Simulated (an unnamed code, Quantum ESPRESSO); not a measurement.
# Equation of state of rock salt CdO

How stiff is rock salt CdO under hydrostatic load? Each row scales the relaxed cell evenly and relaxes the atoms. The phase is followed to these pressures whether or not it stays the stable one.

Calculated with the unnamed code, PBEsol, PAW files of the set soft_1, cutoff 600 eV, Fermi–Dirac smearing 0.02 eV, k-mesh 10×10×10, no spin polarisation, no spin-orbit coupling.

Reference cell, relaxed at zero pressure with PBEsol (Fm-3m): a = 3.3167 Å, b = 3.3167 Å, c = 3.3167 Å, α = 60.00°, β = 60.00°, γ = 60.00°.

```
atom       x       y       z
  Cd  0.0000  0.0000  0.0000
   O  0.5000  0.5000  0.5000
```

```csv
V (Å³/atom),V/V0,P (GPa),E − E0 (meV/atom)
12.3839,0.9600,6.541,10.1
12.6419,0.9800,3.080,2.4
13.1579,1.0200,−2.746,2.3
13.4159,1.0400,−5.189,8.7
13.6739,1.0600,−7.364,18.8
```

V0 = 12.8999 Å³ an atom, where the residual pressure P0 is −0.002 GPa. **Question.** Fit the Birch–Murnaghan law and give the pressure and the energy at V = 12.1259 Å³ an atom, a row left out above.

With the Eulerian strain f = ½[(V0/V)^(2/3) − 1] and F = (P − P0)/[3f(1 + 2f)^(5/2)], the third-order law is the line F = B0 + (3/2) B0 (B′ − 4) f.

| f | F (GPa) |
| --- | --- |
| 0.01379 | 147.71 |
| 0.00678 | 146.51 |
| −0.00656 | 144.16 |
| −0.01290 | 143.04 |
| −0.01905 | 141.95 |

A straight line through the 5 rows: the means are −0.003588 for f and 144.67 for F, Σ(Δx)² = 0.0007441 and ΣΔxΔy = 0.1307, so the slope is 0.1307/0.0007441 = 175.59 and the intercept 144.67 − (175.59)(−0.003588) = 145.3.

Hence B0 = 145.3 GPa and B′ = 4 + (175.6)/(1.5 × 145.3) = 4.81. For the withheld volume f = 0.02106, F = 149.00 GPa and P = 10.43 GPa, an extrapolation past the fitted rows. The run itself gives 10.43 GPa, so the estimate misses by 0.00 GPa, a rounding's worth.

Integrating the same law gives E − E0 = (9/2) B0 V0 f²[1 + (B′ − 4) f] + P0(V0 − V), with 1 GPa Å³ = 6.2415 meV: 23.7 meV an atom. The run itself gives 23.7 meV, so the estimate misses by 0.0 meV, a rounding's worth.

The same fit over all rows at other levels or in other programs gives B0 = 148 GPa with PBEsol (Quantum ESPRESSO, GBRV).

Measured cost of this study's runs, whether or not they are used above (PBEsol, CdO, 2 atoms, k-mesh 10×10×10), on shared hosts:

| program | run | cutoff | hardware | runs | wall time |
| --- | --- | --- | --- | --- | --- |
| unnamed code | cell relaxation | 600 eV | 8 threads of Arm Neoverse V1 | 1 | 2 s |
| unnamed code | relaxation of atoms | 600 eV | 8 threads of Arm Neoverse V1 | 7 | 0.55 to 0.7 s each |

[Logs are printed without paths, hosts, clocks, repeated set-up lines and the standing remarks that a program may print on its own settings, such as how far it seeks lower states.]

[This study's Quantum ESPRESSO runs used version 7.5.]
